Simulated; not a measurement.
# Glassy Na2Si4O9 (165 atoms): from LDA to hybrid functionals, part 3 of 3

Wanted: a ladder of functionals for glassy Na2Si4O9 (165 atoms) at one geometry.

Kohn-Sham DFT, PBE, PAW (set soft_2), plane waves.

The cell: 22 Na, 99 O and 44 Si. The quench rate of 20 K/ps is many orders above laboratory rates. The starting topology of bonds comes from the classical model. The Brillouin zone is sampled at Γ only, in a cell whose shortest periodic width is 13 Å.

So far. Step 7 (Functional PBEsol): Forces differ from the reference by 59 meV/Å r.m.s., 4.4 % of their size; the pressure by -2.3 GPa and the gap by -0.017 eV. Step 8 (Functional B3LYP): Forces differ from the reference by 151 meV/Å r.m.s., 11 % of their size; the pressure by -2.9 GPa and the gap by +1.9 eV. It took 2 min and 17 cycles; the reference's time can't be set against it, since the two runs asked for unlike analyses.

## Step 9: Other settings

Changed here: basis.precision = "f64", scf.eigensolver.kind = "davidson" and scf.occupations.width = 0.3.

This step: Kohn-Sham DFT, PBE, PAW (set soft_2), plane waves.

The input, input.yaml:

```yaml
crystal:
  lattice:
    - [13.2385, 0.0, 0.0]
    - [0.0, 13.2385, 0.0]
    - [0.0, 0.0, 13.2385]
  atoms:
    [... the 165 atom lines of step 2 ...]
kpoints:
  mp_grid: { grid: [1, 1, 1] }
hamiltonian:
  xc: pbe
scf:
  occupations: { method: fermi_dirac, width: 0.3 }
  eigensolver: { kind: davidson }
output:
  forces: true
  stress: true
  populations: true
  dos:
    method: { smearing: { sigma: 0.08 } }
    de: 0.1
    projected: { site_lists: { Na: [Na], O: [O], Si: [Si] } }
  eigenvalues: true
basis:
  precision: f64
```

The run is started by

```console
dft run input.yaml --threads 6 --pin off --max-ram 102400MiB --backend cuda --events-out ev --progress --plain --runs-dir out
```

Numbers of over 12 decimals in the logs are rounded to 6 here.

The program printed:

```text
band count auto-derived: 702 (N_el = 968.0; filled up to band 484; 649 by the electrons, moments and atoms)
[...]
GPU FFT provider: cuFFT
GPU libraries: cuBLAS 13.8.2, cuFFT 12.4.0, cuSOLVER 12.3.4
Crystal: 165 atoms, lattice volume = 2320.151 Å³
Basis set: ecut = 420 eV, 45385 PW (Γ), exchange–correlation on 180×180×180 points (8 copies of the dense FFT grid, shifted against one another)
Bands: 702, of which v1, the nominal top of the filled ones, is band 484 counted from 1 (483 counted from 0)
Symmetry: 1 space group operations
[...]
k-points: 1
[...]
GPU buffer pool allocated for 729000 grid points (all kernels)
[...]
SCF iter   1: F=—  HF=-117013.758479 eV  |F-HF|=—  |Δ(HF+E_count)|=         —  Δρ=2.08e-3  dr2=1.56e-1  ethr=1.77e-3  ⟨swp⟩=13.0  Hψ=3809  notcnv=0
[...]
SCF iter  10: F=-117013.754841 eV  HF=-117013.754841 eV  |F-HF|=7.86e-9  |Δ(HF+E_count)|=   3.75e-8  Δρ=9.48e-7  dr2=1.89e-8  ethr=1.22e-11  ⟨swp⟩=4.0  Hψ=1408  notcnv=0
SCF 1 converged in 10 iterations: F = -117013.754841 eV  dr2 = 1.89e-8
[...]
SCF converged after 10 iterations
Free energy (F): -117013.754841 eV
[...]
Internal energy: -117013.567376 eV  (E = F + TS)
E sigma→0 (E₀):  -117013.661108 eV
Entropy (-TS):   -0.187465 eV (-1.136 meV/atom)
Fermi energy:    5.290060 eV
[...]
--- Forces (eV/Å), atoms counted from 1 ---
  atom   1  Na    -0.65698004     0.17802058     0.28157360
  atom   2  Na     0.43626754    -1.36544758     0.48552398
  atom   3  Na    -0.21469881    -0.07556907    -0.50550707
  atom   4  Na     0.24956584    -0.14745221     0.59895291
  atom   5  Na     0.39731044     0.13491103    -0.18334186
  atom   6  Na    -0.86009552     0.48872289     0.02886641
  atom   7  Na    -0.38324997     0.35908693    -0.16389443
  atom   8  Na     0.58727634    -0.48331696    -0.27118145
  atom   9  Na     0.15756868    -0.43644847    -0.07959806
  atom  10  Na     1.04368720    -0.15505950    -0.00134085
  atom  11  Na    -0.39779986    -0.04662622     0.17860296
  atom  12  Na    -0.00891544    -0.47996516    -0.10645159
  atom  13  Na    -0.25841982     0.30717692    -0.77195267
  atom  14  Na    -0.31431434    -0.30999108    -0.20023594
[...]
atom 164  Si     2.35070183    -0.96028124     0.69182473
  atom 165  Si     2.66280833     3.33695558     1.06610985
  max |Σ_I F_I| component: 3.91e-5 eV/Å
--- Stress (GPa, compression-positive) ---
        4.453963       0.248296       0.220789
        0.248296       5.582703       1.144108
        0.220789       1.144106       5.771245
  P = ⅓ Tr σ = 5.2693 GPa (52.693 kbar)
--- Band table (eV) ---
[...]
--- Löwdin populations: 165 sites ---
  site symbol       q [e]
     0     Na      8.2053
     1     Na      8.2107
     2     Na      8.1903
[...]
164     Si      2.2051
  spilling = 0.010944 (of n_electrons = 968.000000)
```

It took 6.9 s on 1 × NVIDIA H100 80GB HBM3 with 6 threads of AMD EPYC 7R13 (Zen 3), shared host; peak memory 1.5 GiB.

That memory is the host's; the program planned up to 7 GiB on the GPU.

Forces differ from the reference by 10 meV/Å r.m.s., 0.75 % of their size; the energy by -0.19 meV/atom and the gap by +0.079 eV.

## Step 10: Cost against change

Each row is set against the plane-wave reference (Kohn-Sham DFT, PBE, PAW (set soft_2), plane waves; r.m.s. force component 1.35 eV/Å). Energies are set beside the reference only for runs with its functional, potentials and electron count. Times are for 1 × NVIDIA H100 80GB HBM3 with 6 threads of AMD EPYC 7R13 (Zen 3), shared host. The reference's time includes grids, which some other runs skip.

| run | Δ force, r.m.s. (meV/Å) | share of r.m.s. force (%) | Δ energy (meV/atom) | Δ pressure (GPa) | Δ gap (eV) | cycles | time | host memory (GiB) | planned on the GPU (GiB) |
| --- | --- | --- | --- | --- | --- | --- | --- | --- | --- |
| reference | - | - | - | - | - | 10 | 7.3 s | 1.3 | 6.4 |
| functional HSE06 | 169 | 12.5 | - | -4.17 | 1.56 | 17 | 2 min | 8.1 | 8.2 |
| functional r2SCAN (500 eV) | 133 | 9.88 | - | -4.25 | 0.552 | 10 | 8.1 s | 1.7 | 7.6 |
| functional LDA | 167 | 12.4 | - | -6.19 | -0.134 | 11 | 6.6 s | 1.3 | 6.4 |
| functional PBE0 | 172 | 12.8 | - | -4.26 | 2.32 | 17 | 1.9 min | 8.1 | 8.2 |
| functional PBEsol | 58.9 | 4.37 | - | -2.35 | -0.0169 | 10 | 5.7 s | 1.3 | 6.4 |
| functional B3LYP | 151 | 11.2 | - | -2.93 | 1.87 | 17 | 2 min | 8.1 | 8.2 |
| basis.precision = "f64", scf.eigensolver.kind = "davidson" and scf.occupations.width = 0.3 | 10.1 | 0.750 | -0.193 | 0.0193 | 0.0785 | 10 | 6.9 s | 1.5 | 7 |

## Step 11: The reference in detail

With the settings judged, the reference run is read for its physics.

Length of the force by element:

| element | coordination | atoms | mean length of the force (eV/Å) | spread | least | most |
| --- | --- | --- | --- | --- | --- | --- |
| Na | all | 22 | 0.678 | 0.287 | 0.0619 | 1.52 |
| O | all | 99 | 1.99 | 1.05 | 0.142 | 5.32 |
| Si | all | 44 | 2.82 | 0.936 | 0.920 | 5.13 |

Löwdin charges by element (they lack the spilled electrons, 0.064 e an atom on average):

| element | coordination | atoms | mean charge (e) | spread | least | most |
| --- | --- | --- | --- | --- | --- | --- |
| Na | all | 22 | 0.806 | 0.0166 | 0.774 | 0.839 |
| O | all | 99 | -0.846 | 0.074 | -1.02 | -0.771 |
| Si | all | 44 | 1.74 | 0.051 | 1.61 | 1.81 |

Density of states as counts of states in windows of 1 eV (from the Fermi level), total and the larger projections:

| from (eV) | to (eV) | total | O p | Si p | O s |
| --- | --- | --- | --- | --- | --- |
| -18 | -17 | 9.9 | 0.2 | 1.4 | 7.8 |
| -17 | -16 | 0.4 | 0.0 | 0.1 | 0.3 |
| -16 | -14 | 0.0 | 0.0 | 0.0 | 0.0 |
| -14 | -13 | 0.2 | 0.1 | 0.0 | 0.0 |
| -13 | -12 | 12.7 | 8.5 | 0.5 | 0.5 |
| -12 | -11 | 20.0 | 13.6 | 1.4 | 1.0 |
| -11 | -10 | 22.7 | 16.1 | 2.3 | 1.0 |
| -10 | -9 | 38.0 | 28.4 | 6.2 | 0.9 |
| -9 | -8 | 52.8 | 40.8 | 10.3 | 0.4 |
| -8 | -7 | 19.1 | 15.4 | 2.6 | 0.6 |
| -7 | -6 | 77.1 | 65.8 | 6.0 | 2.9 |
| -6 | -5 | 104.9 | 94.0 | 5.0 | 2.6 |
| -5 | -4 | 101.1 | 93.6 | 3.2 | 1.5 |
| -4 | -3 | 86.5 | 81.9 | 1.9 | 0.7 |
| -3 | -2 | 43.1 | 40.7 | 1.1 | 0.3 |
| -2 | -1 | 15.9 | 15.0 | 0.4 | 0.1 |
| -1 | 1 | 0.0 | 0.0 | 0.0 | 0.0 |
| 1 | 2 | 2.0 | 0.1 | 0.0 | 0.4 |
| 2 | 3 | 11.6 | 1.0 | 1.1 | 1.7 |
| 3 | 4 | 21.7 | 1.9 | 4.2 | 2.9 |
| 4 | 5 | 34.2 | 2.9 | 10.5 | 3.8 |

The curve was stored every 0.10 eV, coarse against its broadening of 0.08 eV, so these counts are rough.

Between -26 and -18 eV lie 320 more states.

The stored curve holds about 924 of the 968 electrons; the rest, give or take the few that broadening carries across the Fermi level, lie in deeper levels below its range.

The levels nearest the highest filled one (over half full), pooled over k-points and spins:

| level less the highest filled one (eV) | occupation |
| --- | --- |
| -0.595 | 2 |
| -0.473 | 2 |
| -0.314 | 2 |
| -0.217 | 2 |
| -0.188 | 2 |
| 0 | 2 |
| 2.55 | 0 |
| 3.41 | 0 |
| 3.50 | 0 |
| 3.88 | 0 |
| 3.96 | 0 |
| 4.16 | 0 |

Electrostatic potential energy in the bc plane at fractional x = 0.168, with atoms of Na and O and Si within 0.2 Å of it. With pseudopotentials it is smooth inside the atoms' cores, unlike the true potential.

Ten even steps from '0' (-47 eV) to '9' (9 eV), each cell a mean:
```
9988998313899999999999888999999999999
8523688534899999999987325899999878999
8300589999999999999985002899999989999
8756899999999999999998657999999889999
9999999999999999999999999997898778899
9999999999999999999999999984589884137
9999999999999999999999999999999984127
9999999987668999999999999999999999889
8878899862014645899997688778999999999
7202789861003544899973244226546999999
7313789876457899999997663014313899999
9888899864689999999999987667878999999
9999998865799999999999999899999997448
9999987422589999999998888999999996337
9999986100168899999985336899999999999
9999997422553589999872002799999999999
7899999888886789999985335689999999865
3899999999999988889998872027999998400
6899999999999986789999983127999998622
9999999999999830179999985336899999988
9998767899999952379999861002789999999
5998646899999998888998863014789999732
4999878999999999888999987778999888621
9999999888999999999999999999999888887
```
Columns run along b (13.2 Å; values clipped at the 3rd and 97th percentile), rows up along c (13.2 Å). Atoms in or near the plane, at fractional coordinates: Na at (0.06, 0.58), Na at (0.97, 0.25), Na at (0.07, 0.90), Na at (0.62, 0.90), O at (0.68, 0.25), O at (0.42, 0.17), O at (0.93, 0.74), O at (0.97, 0.07), Si at (0.69, 0.13), Si at (0.28, 0.61), Si at (0.23, 0.39).

Valence density in the bc plane at fractional x = 0.168, with atoms of Na and O and Si within 0.2 Å of it. It is the smooth field of the valence electrons, not physical close to the nuclei.

Values in units of 1e0 e/Å³, 13 rows by 16 columns, each cell a mean:
```
0.6 1.8 0.4 3.7 1.4 0.1 0.1 0.0 0.0 1.0 1.2 0.0 0.0 0.4 0.5 0.1
2.5 7.2 0.2 0.3 0.2 0.0 0.0 0.0 0.0 4.7 5.7 0.1 0.1 0.4 0.5 0.1
0.1 0.1 0.0 0.0 0.0 0.0 0.0 0.0 0.0 0.0 0.1 0.9 1.1 0.3 1.0 0.8
0.1 0.0 0.1 0.2 0.1 0.1 0.1 0.0 0.0 0.0 0.1 0.6 0.7 0.2 2.9 2.9
0.4 0.6 0.2 0.6 0.3 0.7 1.8 0.3 0.3 1.3 0.5 0.2 0.3 0.2 0.2 0.2
3.9 5.5 0.1 0.4 0.5 0.5 1.1 0.2 0.4 2.1 0.9 0.5 3.1 1.3 0.1 0.1
0.2 0.1 0.1 1.1 1.2 0.1 0.0 0.0 0.0 0.1 0.3 0.3 0.4 0.3 1.0 1.3
0.1 0.0 0.1 0.3 0.4 0.3 0.1 0.0 0.1 0.3 0.5 0.2 0.0 0.1 1.3 1.8
0.1 0.1 0.2 0.3 0.6 2.0 0.5 0.1 0.2 0.3 0.4 0.2 0.0 0.0 0.1 0.3
1.2 0.0 0.1 0.1 0.1 0.3 0.3 0.2 0.1 0.2 2.7 3.2 0.2 0.0 0.4 9.5
0.1 0.0 0.1 0.0 0.0 0.3 3.6 1.7 0.1 0.1 1.0 1.2 0.2 0.0 0.1 0.8
0.9 0.4 1.9 0.1 0.0 0.1 1.1 0.7 0.2 0.5 0.3 0.2 0.5 0.2 0.4 2.6
0.9 0.1 0.2 0.5 0.2 0.1 0.1 0.1 0.1 0.2 0.1 0.1 0.2 0.2 0.5 2.6
```
Columns run along b (13.2 Å), rows up along c (13.2 Å). Atoms in or near the plane, at fractional coordinates: Na at (0.06, 0.58), Na at (0.97, 0.25), Na at (0.07, 0.90), Na at (0.62, 0.90), O at (0.68, 0.25), O at (0.42, 0.17), O at (0.93, 0.74), O at (0.97, 0.07), Si at (0.69, 0.13), Si at (0.28, 0.61), Si at (0.23, 0.39).

Mean Löwdin charges: Na +0.81, O -0.85, Si +1.74 e (they miss 1.1 % of the electrons, so they add up to more than the cell's charge).

## Step 12: Distances and neighbours

These statistics describe the geometry on which the runs were made.

Density 2.38 g/cm³, 14.06 Å³ an atom.

g(r), total and by pair (bins of 0.2 Å):

| r (Å) | total | O-O | O-Si | O-Na | Si-Si | Si-Na | Na-Na |
| --- | --- | --- | --- | --- | --- | --- | --- |
| 1.40 | 0.03 | 0.00 | 0.10 | 0.00 | 0.00 | 0.00 | 0.00 |
| 1.60 | 4.41 | 0.00 | 13.75 | 0.00 | 0.00 | 0.00 | 0.00 |
| 1.80 | 0.16 | 0.00 | 0.49 | 0.00 | 0.00 | 0.00 | 0.00 |
| 2.00 | 0.00 | 0.00 | 0.00 | 0.00 | 0.00 | 0.00 | 0.00 |
| 2.20 | 0.30 | 0.00 | 0.00 | 1.90 | 0.00 | 0.00 | 0.00 |
| 2.40 | 0.49 | 0.43 | 0.00 | 2.05 | 0.00 | 0.00 | 0.65 |
| 2.60 | 2.25 | 5.55 | 0.00 | 1.54 | 0.00 | 0.00 | 0.00 |
| 2.80 | 0.70 | 1.31 | 0.00 | 0.92 | 0.00 | 0.23 | 3.40 |
| 3.00 | 0.55 | 0.29 | 0.05 | 0.84 | 2.29 | 1.27 | 2.16 |
| 3.20 | 0.95 | 0.37 | 0.31 | 0.99 | 5.18 | 2.23 | 1.88 |
| 3.40 | 0.69 | 0.65 | 0.62 | 0.66 | 0.00 | 1.83 | 1.61 |
| 3.60 | 0.97 | 0.77 | 1.19 | 0.65 | 0.07 | 2.43 | 1.74 |
| 3.80 | 1.24 | 0.78 | 2.10 | 0.82 | 0.26 | 1.33 | 2.35 |
| 4.00 | 1.08 | 0.79 | 1.75 | 0.96 | 0.24 | 0.72 | 1.17 |
| 4.20 | 1.17 | 0.84 | 1.76 | 1.03 | 1.03 | 0.65 | 1.06 |
| 4.40 | 1.00 | 0.91 | 1.18 | 1.14 | 0.99 | 0.39 | 0.99 |
| 4.60 | 0.92 | 1.05 | 0.67 | 1.15 | 1.23 | 0.73 | 0.37 |
| 4.80 | 1.09 | 1.38 | 0.81 | 1.17 | 1.11 | 0.83 | 0.98 |
| 5.00 | 1.18 | 1.56 | 0.75 | 1.26 | 1.52 | 0.61 | 1.23 |
| 5.20 | 1.04 | 1.34 | 0.76 | 1.00 | 1.33 | 0.74 | 0.56 |
| 5.40 | 0.91 | 0.91 | 0.87 | 0.70 | 1.47 | 0.98 | 1.19 |
| 5.60 | 0.86 | 0.80 | 0.90 | 0.85 | 1.06 | 0.94 | 0.36 |
| 5.80 | 1.00 | 0.80 | 1.17 | 0.99 | 0.99 | 1.28 | 1.01 |
| 6.00 | 0.99 | 0.96 | 1.00 | 0.98 | 0.82 | 1.31 | 0.86 |
| 6.20 | 0.99 | 0.86 | 1.13 | 1.01 | 0.60 | 1.39 | 0.80 |
| 6.40 | 1.01 | 0.86 | 1.13 | 1.00 | 0.62 | 1.52 | 1.50 |

Local excerpt of 8 atoms (numbers count through the whole input) about O28, which bears the longest force; x, y, z are measured from there.

| atom | x | y | z | distance (Å) | Löwdin charge (e) | Fx | Fy | Fz (eV/Å) |
| --- | --- | --- | --- | --- | --- | --- | --- | --- |
| O28 | 0.00 | 0.00 | 0.00 | 0.00 | -0.93 | -1.06 | -5.13 | -0.90 |
| Si143 | 0.45 | 1.35 | 0.42 | 1.48 | 1.68 | 0.89 | 2.25 | 0.64 |
| Na22 | -0.46 | -1.66 | 1.66 | 2.39 | 0.82 | 0.57 | 0.44 | -0.24 |
| O74 | -0.44 | 2.45 | -0.41 | 2.52 | -0.84 | -0.56 | 1.82 | -0.59 |
| O67 | 0.18 | 1.68 | 1.97 | 2.59 | -0.84 | -0.79 | -0.22 | -0.54 |
| O36 | 2.02 | 1.81 | 0.12 | 2.71 | -0.85 | 1.24 | 1.04 | -0.23 |
| O42 | -0.17 | 0.59 | -2.69 | 2.76 | -0.80 | -2.24 | -1.93 | 2.67 |
| Si125 | -0.94 | -0.75 | -2.66 | 2.92 | 1.81 | -1.17 | -2.25 | -0.65 |

## Step 13: Results

```
free energy per atom                             : -709.1741 eV/atom
pressure                                         : 5.25 GPa
r.m.s. force component                           : 1.349 eV/Å
gap (highest filled to lowest empty level) : 2.552 eV
wall time of the 8 DFT runs                      : 6.5 min
```

What this shows: In order of size, the gap is 2.42 eV (LDA), 2.54 eV (PBEsol), 2.55 eV (PBE), 3.10 eV (r2SCAN), 4.11 eV (HSE06), 4.43 eV (B3LYP) and 4.87 eV (PBE0). Among the changes of functional, dispersion, potentials or spin set against this reference, functional PBE0 moves the forces most, by 172 meV/Å r.m.s. (13 %). The gap changes by +1.56 eV with HSE06.

Between filled and empty levels lie 2.55 eV (at Γ alone); a semilocal functional tends to put such gaps too low. In a disordered cell it changes from sample to sample, and tail or defect levels can set it.

Caveats: The force components of 1.3 eV/Å r.m.s. come partly from thermal motion and partly from the difference between the classical potential and DFT. The pressure of 5.3 GPa is that of one thermal frame, in which the classical model's bond lengths enter as well as the volume, without the kinetic term.

Calculation beside experiment:

| quantity | measured | this cell | difference | method of the measurement |
| --- | --- | --- | --- | --- |
| nearest Na–O distance | 2.425 Å | 2.36 Å | -2.7 % | neutron diffraction |
| nearest Si–Na distance | 3.8 Å | 3.28 Å | -13.7 % | Na K-edge XAFS |
| nearest Na–Na distance | 3.2 Å | 2.85 Å | -10.9 % | Na K-edge XAFS |

The cell differs from the measured distances by up to 13.7 %. Distances of this cell are positions of the first main peak of g(r), or bond means where the peak is narrow; means over all bonds within a cutoff lie farther out for broad shells. The network comes from the model that made the cell; DFT did not move the atoms, so distances and counts test that model.

[Logs are printed without paths, hosts, clocks, repeated set-up lines and the standing remarks that a program may print on its own settings, such as how far it seeks lower states.]

[Hosts, paths, dates, database ids (printed as entryN), source tags and the programs' standing remarks are cut or masked in the printed files.]
